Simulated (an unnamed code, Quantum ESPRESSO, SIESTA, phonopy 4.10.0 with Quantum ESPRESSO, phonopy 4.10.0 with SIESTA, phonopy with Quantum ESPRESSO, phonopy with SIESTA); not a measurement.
# NaBe (Pm-3m): converging finite-displacement phonons

Wanted: convergence of finite-displacement phonons of NaBe (Pm-3m).

Program: Quantum ESPRESSO 7.5. Level of theory: DFT PBE, scalar-relativistic, plane waves, JTH PAW pseudopotentials (first level). Results are calculated unless marked as measured.

The structure was built from a prototype and need not be the compound's stable phase.

### Step 1. The structure

Symmetry: Pm-3m, No. 221, cubic system. Conventional cell: a = 3.497 Å, b = 3.497 Å, c = 3.497 Å, α = 90.00°, β = 90.00°, γ = 90.00°. Be has 8 Na at 3.03 Å nearest. Nearest to Na lie 8 Be at 3.03 Å. Farther neighbours are not listed.

Structure file:

```cif
data_structure
_symmetry_space_group_name_H-M 'Pm-3m'
_symmetry_Int_Tables_number 221
_cell_length_a 3.4966
_cell_length_b 3.4966
_cell_length_c 3.4966
_cell_angle_alpha 90.000
_cell_angle_beta 90.000
_cell_angle_gamma 90.000
_cell_volume 42.75
loop_
_atom_site_label
_atom_site_type_symbol
_atom_site_symmetry_multiplicity
_atom_site_Wyckoff_symbol
_atom_site_fract_x
_atom_site_fract_y
_atom_site_fract_z
_atom_site_occupancy
Be1 Be 1 a 0.00000 0.00000 0.00000 1
Na1 Na 1 b 0.50000 0.50000 0.50000 1
```

### Step 2. A first look

A cheap run with smearing and empty bands tells whether the crystal has a gap, which sets the smearing width and the k meshes later on.

This step: DFT PBE, scalar-relativistic, plane waves, PAW; PAW set soft_1 (unnamed code).

Input file input.yaml:

```yaml
crystal:
  lattice:
    - [3.49659533, 0.0, 0.0]
    - [0.0, 3.49659533, 0.0]
    - [0.0, 0.0, 3.49659533]
  atoms:
    - { symbol: Be, position: [0.0, 0.0, 0.0] }
    - { symbol: Na, position: [0.5, 0.5, 0.5] }
kpoints:
  mp_grid: { grid: [6, 6, 6] }
hamiltonian:
  xc: pbe
  pseudopotentials: { kind: paw, paw: { folder: soft_1 } }
scf:
  occupations: { method: gaussian, width: 0.1 }
output:
  forces: true
  stress: true
  eigenvalues: true
```

Run with:

```bash
$ dft run input.yaml --threads 4 --pin off --max-ram 9216MiB --backend cpu --events-out ev --progress --plain --runs-dir out
```

Numbers of over 12 decimals in the logs are rounded to 6 here.

The program printed:

```text
Engine: dft, x86_64-unknown-linux-gnu
Pseudopotentials: kind: paw
Pseudopotential: Be, paw, valence charge 2, recommended cutoff 420 eV (normal), soft_1/Be.paw
Pseudopotential: Na, paw, valence charge 9, recommended cutoff 420 eV (normal), soft_1/Na.paw
Functional definition: PBE
  parameter kappa = 0.804
  parameter beta = 0.066725
  exchange = pbe_x(kappa = kappa, mu = beta*pi^2/3)
  correlation = pbe_c(beta = beta)
Crystal: 2 atoms, lattice volume = 42.750 Å³
Basis set: ecut = 420 eV, 847 PW (Γ), exchange–correlation on 48×48×48 points (8 copies of the dense FFT grid, shifted against one another)
Bands: 10, of which v1, the nominal top of the filled ones, is band 6 counted from 1 (5 counted from 0)
Symmetry: 48 space group operations
Space group: Pm-3m (ITA 221), of the structure as read, at distance tolerance 3.5e-5 Å
k-points: 20 of 216
Non-local potential: Be, projectors of the file, l = 0: 2, l = 1: 2, l = 2: 1
[...]
E_smearing   = -0.008859  (= −TS)
  E_closure    = -0.000000  (closes the sum)
  Σ components = -1577.202921   (vs F -1577.202921, Δ=0.00e0)
--- Forces (eV/Å), atoms counted from 1 ---
  atom   1  Be    -0.00000000    -0.00000000    -0.00000000
  atom   2  Na     0.00000000    -0.00000000    -0.00000000
  max |Σ_I F_I| component: 6.90e-29 eV/Å
--- Stress (GPa, compression-positive) ---
       -1.723975       0.000000      -0.000000
        0.000000      -1.723975       0.000000
        0.000000       0.000000      -1.723975
  P = ⅓ Tr σ = -1.7240 GPa (-17.240 kbar)
--- Band table (eV; the first three rows and the last of 20) ---
  k-point 0: bands = ["-49.2006", "-21.1117", "-21.1117", "-21.1117", "-2.7993", "6.4909", "6.4909", "6.4909", "9.3430", "9.3430"]
  k-point 1: bands = ["-49.2002", "-21.1224", "-21.1107", "-21.1107", "-2.4904", "4.5995", "6.6682", "6.6682", "9.6828", "10.8827"]
  k-point 2: bands = ["-49.1993", "-21.1437", "-21.1087", "-21.1087", "-1.5916", "2.1608", "7.0871", "7.0871", "10.7008", "11.9369"]
  k-point 19: bands = ["-49.1956", "-21.1425", "-21.1425", "-21.1425", "3.5863", "3.5863", "3.5863", "3.9462", "7.5748", "7.5748"]
[key lines of the parts left out:]
SCF converged after 6 iterations
Free energy (F): -1577.202921 eV
Fermi energy:    2.558603 eV
```

Run time: 0.46 s. Hardware: 4 threads of Intel Xeon at 2.70GHz, shared host; peak memory 0.28 GiB; 1 s of CPU time.

Numbers from this step:

| Item | Value |
| --- | --- |
| pressure | -1.724 GPa |
| volume per atom | 21.38 Å³ |
| gap on the k-mesh | 0 eV |

No gap opens on this mesh, so smearing is kept; the start stands at -1.7 GPa.

### Step 3. The level's own cell, Quantum ESPRESSO PBE

A level has its own equilibrium cell, which is sought here; levels that aren't relaxed below take the first one's cell. Plane waves with JTH PAW potentials: the basis doesn't move with the atoms and converges with the cutoff.

This step: DFT PBE, scalar-relativistic, plane waves, JTH PAW pseudopotentials (Quantum ESPRESSO 7.5).

Input file relax.py:

```python
import os
import numpy as np
from ase.io import read, write
from ase.calculators.espresso import Espresso, EspressoProfile
from ase.constraints import FixSymmetry
from ase.optimize import BFGS
from ase.filters import FrechetCellFilter

def calculator(label):
    return Espresso(profile=EspressoProfile(command='mpirun -n 4 pw.x -nk 4', pseudo_dir=os.path.abspath('pseudo')), directory=label,
                    pseudopotentials={'Be': 'Be.upf', 'Na': 'Na.upf'}, kpts=(12, 12, 12),
                    input_data=dict(ecutwfc=68.0, ecutrho=340.0, occupations='smearing', smearing='fd', degauss=0.00735, conv_thr=1e-10,
                                    mixing_beta=0.7, electron_maxstep=200, tprnfor=True, tstress=True, disk_io='none'))

atoms = read('POSCAR')
atoms.set_constraint(FixSymmetry(atoms, symprec=1e-3))
atoms.calc = calculator('relax')
opt = BFGS(FrechetCellFilter(atoms), trajectory='relax.traj')
if not opt.run(fmax=0.002, steps=80):
    raise RuntimeError('relaxation not converged')
print('cell', atoms.cell.cellpar().round(4), 'volume per atom', round(atoms.get_volume() / len(atoms), 4))
```

Input file POSCAR:

```
Be Na
 1.0000000000000000
     3.4965953299999999    0.0000000000000000    0.0000000000000000
     0.0000000000000000    3.4965953299999999    0.0000000000000000
     0.0000000000000000    0.0000000000000000    3.4965953299999999
 Be  Na 
   1   1
Direct
  0.0000000000000000  0.0000000000000000  0.0000000000000000
  0.5000000000000000  0.5000000000000000  0.5000000000000000
```

Run with:

```bash
$ python relax.py
```

The program printed:

```text
[clock times left out]
Step          Energy          fmax
BFGS:    0    -1886.423466        0.248931
BFGS:    1    -1886.426015        0.236265
BFGS:    2    -1886.446260        0.033949
BFGS:    3    -1886.446891        0.003167
BFGS:    4    -1886.446866        0.000054
cell [ 3.3894  3.3894  3.3894 90.     90.     90.    ] volume per atom 19.4689
```

Relaxation path:

```tsv
step	energy less that of the first step (eV)	volume (Å³)
1	0.0000	42.75
2	-0.0025	42.52
3	-0.0228	38.50
4	-0.0234	38.98
5	-0.0234	38.94
```

```tsv
conventional cell, symmetrised	before	after	change
a (Å)	3.497	3.389	-3.1 %
b (Å)	3.497	3.389	-3.1 %
c (Å)	3.497	3.389	-3.1 %
volume (Å³/atom)	21.38	19.47	-8.9 %
```

The relaxed structure:

```
CELL_PARAMETERS angstrom
3.38941 0.00000 0.00000
0.00000 3.38941 0.00000
0.00000 0.00000 3.38941
ATOMIC_POSITIONS crystal
Be 0.00000 0.00000 0.00000
Na 0.50000 0.50000 0.50000
```

Numbers from this step:

```
volume per atom : 19.47 Å³
```

The cutoff is raised for this step, since the stress converges more slowly than the forces and a low one would shrink the cell.

### Step 4. Forces on displaced atoms, Quantum ESPRESSO PBE (own cell)

At the zone centre all cells move alike, so single atoms of the unit cell are moved, by 0.02 Å along the few directions that symmetry leaves unlike. A plane-wave run of another program serves as the yardstick of the series.

Input file forces.py:

```python
import os
import numpy as np
from ase.io import read, write
from ase.calculators.espresso import Espresso, EspressoProfile
from glob import glob

def calculator(label):
    return Espresso(profile=EspressoProfile(command='mpirun -n 4 pw.x -nk 4', pseudo_dir=os.path.abspath('pseudo')), directory=label,
                    pseudopotentials={'Be': 'Be.upf', 'Na': 'Na.upf'}, kpts=(12, 12, 12),
                    input_data=dict(ecutwfc=50.0, ecutrho=250.0, occupations='smearing', smearing='fd', degauss=0.00735, conv_thr=1e-10,
                                    mixing_beta=0.7, electron_maxstep=200, tprnfor=True, tstress=False, disk_io='none'))

forces = []
for name in sorted(glob('POSCAR-*')):
    atoms = read(name, format='vasp')
    atoms.calc = calculator(name.replace('POSCAR', 'disp'))
    forces.append(atoms.get_forces())
    print(name, 'energy', round(atoms.get_potential_energy(), 6), 'eV  largest force', round(float(abs(forces[-1]).max()), 5), 'eV/A', flush=True)
np.save('forces.npy', np.array(forces))
```

Input file POSCAR:

```
Be Na
 1.0000000000000000
     3.3894103999999992    0.0000000000000000    0.0000000000000000
     0.0000000000000000    3.3894103999999992    0.0000000000000000
     0.0000000000000000    0.0000000000000000    3.3894103999999992
 Be  Na 
   1   1
Direct
  0.0000000000000000  0.0000000000000000  0.0000000000000000
  0.5000000000000000  0.5000000000000000  0.5000000000000000
```

Input file displace.py:

```python
import phonopy
from phonopy.interface.calculator import read_crystal_structure, write_supercells_with_displacements

cell, info = read_crystal_structure('POSCAR', interface_mode='vasp')
ph = phonopy.Phonopy(cell, supercell_matrix=[1, 1, 1], primitive_matrix='P')
ph.generate_displacements(distance=0.02)
write_supercells_with_displacements('vasp', ph.supercell, ph.supercells_with_displacements)
ph.save('phonopy_disp.yaml')
print(len(ph.supercells_with_displacements), 'displaced supercells of', len(ph.supercell), 'atoms')
```

Run with:

```bash
$ python displace.py
$ python forces.py
```

The program printed:

```text
POSCAR-001 energy -1886.383744 eV  largest force 0.05047 eV/A
POSCAR-002 energy -1886.383965 eV  largest force 0.04062 eV/A
```

The largest force components lie between 0.041 and 0.050 eV/Å. The forces are taken at 50 Ry, well under the cutoff of the relaxation, so they carry a larger basis error.

### Step 5. From forces to phonons, Quantum ESPRESSO PBE (own cell)

Forces over shifts give the constants, symmetry fills in the rest, and the drift of the forces is removed so that the acoustic modes vanish at Γ.

Input file phonons.py:

```python
import numpy as np
import phonopy

ph = phonopy.load('phonopy_disp.yaml', produce_fc=False, is_nac=False)
f = np.load('forces.npy')
ph.forces = f - f.mean(axis=1, keepdims=True)
ph.produce_force_constants()
ph.symmetrize_force_constants()
ph.run_qpoints([[0, 0, 0]])
print('THz', np.round(ph.qpoints.frequencies[0], 3))
ph.set_irreps([0, 0, 0], degeneracy_tolerance=0.05)
ph.show_irreps()
```

Run with:

```bash
$ python phonons.py
```

The program printed:

```text
THz [-0.    -0.    -0.     9.272  9.272  9.272]

-------------------------------
  Irreducible representations
-------------------------------
q-point: [0. 0. 0.]
Point group: m-3m
Point group at q-point: m-3m

Original rotation matrices:

     1         2         3         4         5         6
 --------  --------  --------  --------  --------  --------
  1  0  0  -1  0  0   0 -1  0   0  1  0  -1  0  0   1  0  0
  0  1  0   0 -1  0   1  0  0  -1  0  0   0 -1  0   0  1  0
  0  0  1   0  0 -1   0  0  1   0  0 -1   0  0  1   0  0 -1

     7         8         9        10        11        12
 --------  --------  --------  --------  --------  --------
  0  1  0   0 -1  0   1  0  0  -1  0  0   0 -1  0   0  1  0
 -1  0  0   1  0  0   0 -1  0   0  1  0  -1  0  0   1  0  0
  0  0  1   0  0 -1   0  0 -1   0  0  1   0  0 -1   0  0  1

    13        14        15        16        17        18
 --------  --------  --------  --------  --------  --------
 -1  0  0   1  0  0   0  1  0   0 -1  0   0  0  1   0  0 -1
  0  1  0   0 -1  0   1  0  0  -1  0  0   1  0  0  -1  0  0
  0  0 -1   0  0  1   0  0 -1   0  0  1   0  1  0   0 -1  0

    19        20        21        22        23        24
 --------  --------  --------  --------  --------  --------
  0  0  1   0  0 -1   0  0  1   0  0 -1   0  0  1   0  0 -1
  0 -1  0   0  1  0  -1  0  0   1  0  0   0  1  0   0 -1  0
  1  0  0  -1  0  0   0 -1  0   0  1  0  -1  0  0   1  0  0

    25        26        27        28        29        30
 --------  --------  --------  --------  --------  --------
  0  0 -1   0  0  1   0  0 -1   0  0  1   0  0 -1   0  0  1
  1  0  0  -1  0  0   0 -1  0   0  1  0  -1  0  0   1  0  0
  0 -1  0   0  1  0  -1  0  0   1  0  0   0  1  0   0 -1  0

    31        32        33        34        35        36
 --------  --------  --------  --------  --------  --------
  0  0 -1   0  0  1   0  1  0   0 -1  0   1  0  0  -1  0  0
[...]
37        38        39        40        41        42
 --------  --------  --------  --------  --------  --------
[...]
43        44        45        46        47        48
 --------  --------  --------  --------  --------  --------
[...]
Transformation matrix:

 1.000  0.000  0.000
 0.000  1.000  0.000
 0.000  0.000  1.000

Rotation matrices after transformation matrix:

     E         i        C4        S4       C4^2       sgh
 --------  --------  --------  --------  --------  --------
[...]
C4        S4       C4^2       sgh       C2        sgd
 --------  --------  --------  --------  --------  --------
[...]
C4^2       sgh       C2        sgd       C3        S6
 --------  --------  --------  --------  --------  --------
[...]
C2        sgd       C3        S6        C4        S4
 --------  --------  --------  --------  --------  --------
[...]
C3        S6        C2        sgd       C3        S6
 --------  --------  --------  --------  --------  --------
[...]
C4        S4        C3        S6        C4        S4
 --------  --------  --------  --------  --------  --------
[...]
0  1  0   0 -1  0   0  0  1   0  0 -1   0  0  1   0  0 -1
  1  0  0  -1  0  0   1  0  0  -1  0  0   0 -1  0   0  1  0

    C3        S6        C2        sgd       C3        S6
 --------  --------  --------  --------  --------  --------
  0 -1  0   0  1  0  -1  0  0   1  0  0   0 -1  0   0  1  0
  0  0  1   0  0 -1   0  0  1   0  0 -1   0  0 -1   0  0  1
 -1  0  0   1  0  0   0  1  0   0 -1  0   1  0  0  -1  0  0

    C2        sgd       C3        S6        C4        S4
 --------  --------  --------  --------  --------  --------
 -1  0  0   1  0  0   0  1  0   0 -1  0   1  0  0  -1  0  0
  0  0 -1   0  0  1   0  0 -1   0  0  1   0  0 -1   0  0  1
  0 -1  0   0  1  0  -1  0  0   1  0  0   0  1  0   0 -1  0

Character table:

  1 (  -0.000): T1u
    ( 3,   0.0) ( 3, 180.0) ( 1,   0.0) ( 1, 180.0) ( 1, 180.0) ( 1,   0.0)
    ( 1,   0.0) ( 1, 180.0) ( 1, 180.0) ( 1,   0.0) ( 1, 180.0) ( 1,   0.0)
    ( 1, 180.0) ( 1,   0.0) ( 1, 180.0) ( 1,   0.0) ( 0,   0.0) ( 0,   0.0)
    ( 1, 180.0) ( 1,   0.0) ( 0,   0.0) ( 0,   0.0) ( 1,   0.0) ( 1, 180.0)
    ( 0,   0.0) ( 0,   0.0) ( 1, 180.0) ( 1,   0.0) ( 0,   0.0) ( 0,   0.0)
    ( 1,   0.0) ( 1, 180.0) ( 0,   0.0) ( 0,   0.0) ( 1,   0.0) ( 1, 180.0)
    ( 0,   0.0) ( 0,   0.0) ( 1, 180.0) ( 1,   0.0) ( 0,   0.0) ( 0,   0.0)
    ( 1, 180.0) ( 1,   0.0) ( 0,   0.0) ( 0,   0.0) ( 1,   0.0) ( 1, 180.0)

  4 (   9.272): T1u
    ( 3,   0.0) ( 3, 180.0) ( 1,   0.0) ( 1, 180.0) ( 1, 180.0) ( 1,   0.0)
    ( 1,   0.0) ( 1, 180.0) ( 1, 180.0) ( 1,   0.0) ( 1, 180.0) ( 1,   0.0)
    ( 1, 180.0) ( 1,   0.0) ( 1, 180.0) ( 1,   0.0) ( 0,   0.0) ( 0,   0.0)
    ( 1, 180.0) ( 1,   0.0) ( 0,   0.0) ( 0,   0.0) ( 1,   0.0) ( 1, 180.0)
    ( 0,   0.0) ( 0,   0.0) ( 1, 180.0) ( 1,   0.0) ( 0,   0.0) ( 0,   0.0)
    ( 1,   0.0) ( 1, 180.0) ( 0,   0.0) ( 0,   0.0) ( 1,   0.0) ( 1, 180.0)
    ( 0,   0.0) ( 0,   0.0) ( 1, 180.0) ( 1,   0.0) ( 0,   0.0) ( 0,   0.0)
    ( 1, 180.0) ( 1,   0.0) ( 0,   0.0) ( 0,   0.0) ( 1,   0.0) ( 1, 180.0)
```

Numbers from this step:

```yaml
highest_optical_zone_centre_mode_no_lo_to_term: 309.3 cm⁻¹
lowest_optical_zone_centre_mode: 309.3 cm⁻¹
```

No LO-TO term; unit eigenvectors of the mass-weighted matrix. Modes at Γ, with each element's share of the kinetic energy:

```tsv
mode	frequency (cm⁻¹)	symmetry	Be %	Na %
1	0.0	T1u	28	72
2	0.0	T1u	28	72
3	0.0	T1u	28	72
4	309.3	T1u	72	28
5	309.3	T1u	72	28
6	309.3	T1u	72	28
```

Displacements in mode 6 (309.3 cm⁻¹), the largest set to 1:
```
Be1  1.00  0.00  0.00
Na2 -0.39  0.00  0.00
```

The lowest optical mode at Γ lies at 309 cm⁻¹.

### Step 6. Forces on displaced atoms, cutoff 600 Ry

The cutoff sets the plane-wave basis or, with atomic orbitals, the real-space grid on which the energy ripples as atoms move; second derivatives magnify both errors, so it is scanned. Strictly confined atomic orbitals (TZP) keep the basis small; forces then carry an error of the basis and a ripple from the real-space grid.

This step: DFT PBE, numerical atomic orbitals (TZP), PseudoDojo norm-conserving pseudopotentials converted to PSML (SIESTA 5.4.2).

Input file forces.py:

```python
import os
import numpy as np
from ase.io import read, write
from ase.units import Rydberg
from ase.calculators.siesta import Siesta
from ase.calculators.siesta.parameters import Species
from glob import glob

def calculator(label):
    return Siesta(label='siesta', directory=label, command='mpirun -n 4 siesta < PREFIX.fdf > PREFIX.out', xc='PBE', basis_set='TZP',
                  energy_shift=0.01 * Rydberg, mesh_cutoff=600 * Rydberg, spin='non-polarized', pseudo_path=os.path.abspath('pseudo'), symlink_pseudos=True,
                  species=[Species(symbol=e, basis_set='TZP', pseudopotential=e + '.psml') for e in ['Be', 'Na']],
                  fdf_arguments={'kgrid.MonkhorstPack': ['12 0 0 0.0', '0 12 0 0.0', '0 0 12 0.0'], 'SCF.DM.Tolerance': 1e-6, 'MaxSCFIterations': 200, 'SCF.MustConverge': True,
                                 'ElectronicTemperature': '0.1 eV', 'SCF.Mixer.Weight': 0.2, 'SCF.Mixer.History': 8, 'Diag.ParallelOverK': True, 'PAO.Polarization.NonPerturbative': True})

forces = []
for name in sorted(glob('POSCAR-*')):
    atoms = read(name, format='vasp')
    atoms.calc = calculator(name.replace('POSCAR', 'disp'))
    forces.append(atoms.get_forces())
    print(name, 'energy', round(atoms.get_potential_energy(), 6), 'eV  largest force', round(float(abs(forces[-1]).max()), 5), 'eV/A', flush=True)
np.save('forces.npy', np.array(forces))
```

POSCAR is that of step 4.

displace.py is that of step 4.

Run with:

```bash
$ python displace.py
$ python forces.py
```

The program printed:

```text
POSCAR-001 energy -1620.14574 eV  largest force 0.05008 eV/A
POSCAR-002 energy -1620.145235 eV  largest force 0.0782 eV/A
```

The largest force components lie between 0.050 and 0.078 eV/Å. Moving one of two atoms equals moving the other the opposite way, so to first order the two forces should match; they don't, which points to a grid ripple or an electronic state that jumps, and the modes from them can't be trusted. The forces don't sum to zero: up to 0.028 eV/Å is left over, a ripple of the grid that the frequencies inherit.

### Step 7. Force constants by phonopy, cutoff 600 Ry

phonons.py is that of step 5.

Run with:

```bash
$ python phonons.py
```

The program printed:

```text
THz [-0.    -0.     0.    10.281 10.281 10.281]

-------------------------------
  Irreducible representations
-------------------------------
q-point: [0. 0. 0.]
Point group: m-3m
Point group at q-point: m-3m

Original rotation matrices:

     1         2         3         4         5         6
 --------  --------  --------  --------  --------  --------
  1  0  0  -1  0  0   0 -1  0   0  1  0  -1  0  0   1  0  0
  0  1  0   0 -1  0   1  0  0  -1  0  0   0 -1  0   0  1  0
  0  0  1   0  0 -1   0  0  1   0  0 -1   0  0  1   0  0 -1

     7         8         9        10        11        12
 --------  --------  --------  --------  --------  --------
[...]
13        14        15        16        17        18
 --------  --------  --------  --------  --------  --------
[...]
37        38        39        40        41        42
[...]
43        44        45        46        47        48
[...]
Transformation matrix:

 1.000  0.000  0.000
 0.000  1.000  0.000
 0.000  0.000  1.000

[...]
C4        S4       C4^2       sgh       C2        sgd
[...]
C4^2       sgh       C2        sgd       C3        S6
[...]
C2        sgd       C3        S6        C4        S4
[...]
C3        S6        C2        sgd       C3        S6
[...]
C4        S4        C3        S6        C4        S4
[...]
C3        S6        C2        sgd       C3        S6
 --------  --------  --------  --------  --------  --------
[...]
C2        sgd       C3        S6        C4        S4
 --------  --------  --------  --------  --------  --------
[...]
0  0 -1   0  0  1   0  0 -1   0  0  1   0  0 -1   0  0  1
  0 -1  0   0  1  0  -1  0  0   1  0  0   0  1  0   0 -1  0

Character table:

  1 (  -0.000): T1u
    ( 3,   0.0) ( 3, 180.0) ( 1,   0.0) ( 1, 180.0) ( 1, 180.0) ( 1,   0.0)
    ( 1,   0.0) ( 1, 180.0) ( 1, 180.0) ( 1,   0.0) ( 1, 180.0) ( 1,   0.0)
    ( 1, 180.0) ( 1,   0.0) ( 1, 180.0) ( 1,   0.0) ( 0,   0.0) ( 0,   0.0)
[...]
4 (  10.281): T1u
[...]
( 0,   0.0) ( 0,   0.0) ( 1, 180.0) ( 1,   0.0) ( 0,   0.0) ( 0,   0.0)
    ( 1, 180.0) ( 1,   0.0) ( 0,   0.0) ( 0,   0.0) ( 1,   0.0) ( 1, 180.0)
```

The highest optical mode goes from 309 cm⁻¹ in the first run to 343 cm⁻¹ in the same cell.

(Continued in part 2 of 3.)

[Host names and launcher messages were left out of these logs when they were recorded.]

[Logs are printed without paths, hosts, clocks, repeated set-up lines and the standing remarks that a program may print on its own settings, such as how far it seeks lower states.]

[Hosts, paths, dates, database ids (printed as entryN), source tags and the programs' standing remarks are cut or masked in the printed files.]
